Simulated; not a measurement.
## LiF (model cell, started as zinc blende): vibrational entropy S against temperature, fitted and tested on a withheld row

System: LiF (model cell, started as zinc blende), 1 Li and 1 F in the cell, space group F-43m. Cell as run: a = 3.049, b = 3.049, c = 3.049 Å, angles 60.0, 60.0, 60.0°, 2 atoms. From the study “LiF (model cell, started as zinc blende): from the cell to its phonons”.

Method: DFT PBEsol, scalar-relativistic, plane waves, PAW. Settings shared by all rows: cutoff 420 eV, 8×8×8 k-mesh, 4×4×4 q-mesh, fixed occupations. The program's warnings: phonon interpolation lacks quadrupole term. Without the field, the optical modes at Γ form one degenerate level at 431 cm⁻¹. With the macroscopic field of the longitudinal modes the top of the zone-centre spectrum lies at 657 cm⁻¹, against 431 cm⁻¹ without it. The starting cell was built on a prototype and not taken from a measurement, so the phase need not exist. These are harmonic frequencies at zero temperature: anharmonic shifts, linewidths and thermal expansion are left out.

Harmonic thermodynamic functions per atom, from the density of states. Interpolated from a 4×4×4 q mesh.

The table, with one value held back:

```tsv
temperature (K)	vibrational entropy S (J/mol-atom/K)
0	0.00
50	0.79
100	3.72
200	11.36
300	18.46
400	24.40
500	29.34
600	?
700	37.17
800	40.36
900	43.20
1000	45.76
```

**Question.** What vibrational entropy S should the row at temperature = 600 K hold? Fit a suitable law to the other rows.

**Law.** At high temperature the harmonic entropy is S = 3R [ln(T/θ₀) + 1] + b/T², with kθ₀ the geometric mean of ħω, so S − 3R ln T is a straight line in 1/T² (3R = 24.943 J/(mol K), T in K). Only rows from 300 K up are used. In symbols, S − 3R ln T = c0 + c1 (10⁴/T²), with vibrational entropy S in J/mol-atom/K.

**Fit.** Least squares on 7 rows: the means are 0.0388556 for 10⁴/T² and -125.738 for S − 3R ln T; the sums about the means are Sxx = 0.00819644 and Sxy = 0.222377. So c1 = Sxy/Sxx = 27.131 and c0 = -125.738 − c1 × 0.0388556 = -126.792.

```tsv
temperature (K)	10⁴/T²	S − 3R ln T	computed	fit	computed − fit
300	0.11111	-123.8117	18.46	18.494	-0.034
400	0.0625	-125.0475	24.40	24.351	0.049
500	0.04	-125.6735	29.34	29.307	0.033
700	0.020408	-126.2362	37.17	37.168	0.002
800	0.015625	-126.3769	40.36	40.369	-0.009
900	0.012346	-126.4749	43.20	43.218	-0.018
1000	0.01	-126.5429	45.76	45.782	-0.022
```

The intercept is 3R (1 − ln θ₀), so θ₀ = exp(1 − c0/3R) = 438 K, or 305 cm⁻¹.

**Prediction.** At temperature = 600 K, 10⁴/T² = 0.027778, the fit gives S − 3R ln T = -126.0384, so the law predicts 33.523 J/mol-atom/K. The computed value is 33.54 J/mol-atom/K, 0.017 above the prediction (0.1 % of it). The row lies between fitted rows, so this is an interpolation.

The run (DFPT phonons, PBEsol, LiF, 2 atoms, k-mesh 8×8×8, cutoff 420 eV, q-mesh 4×4×4) took 50 s on 4 threads of Arm Neoverse N1, shared host.

[Logs are printed without paths, hosts, clocks, repeated set-up lines and the standing remarks that a program may print on its own settings, such as how far it seeks lower states.]

[Hosts, paths, dates, database ids (printed as entryN), source tags and the programs' standing remarks are cut or masked in the printed files.]
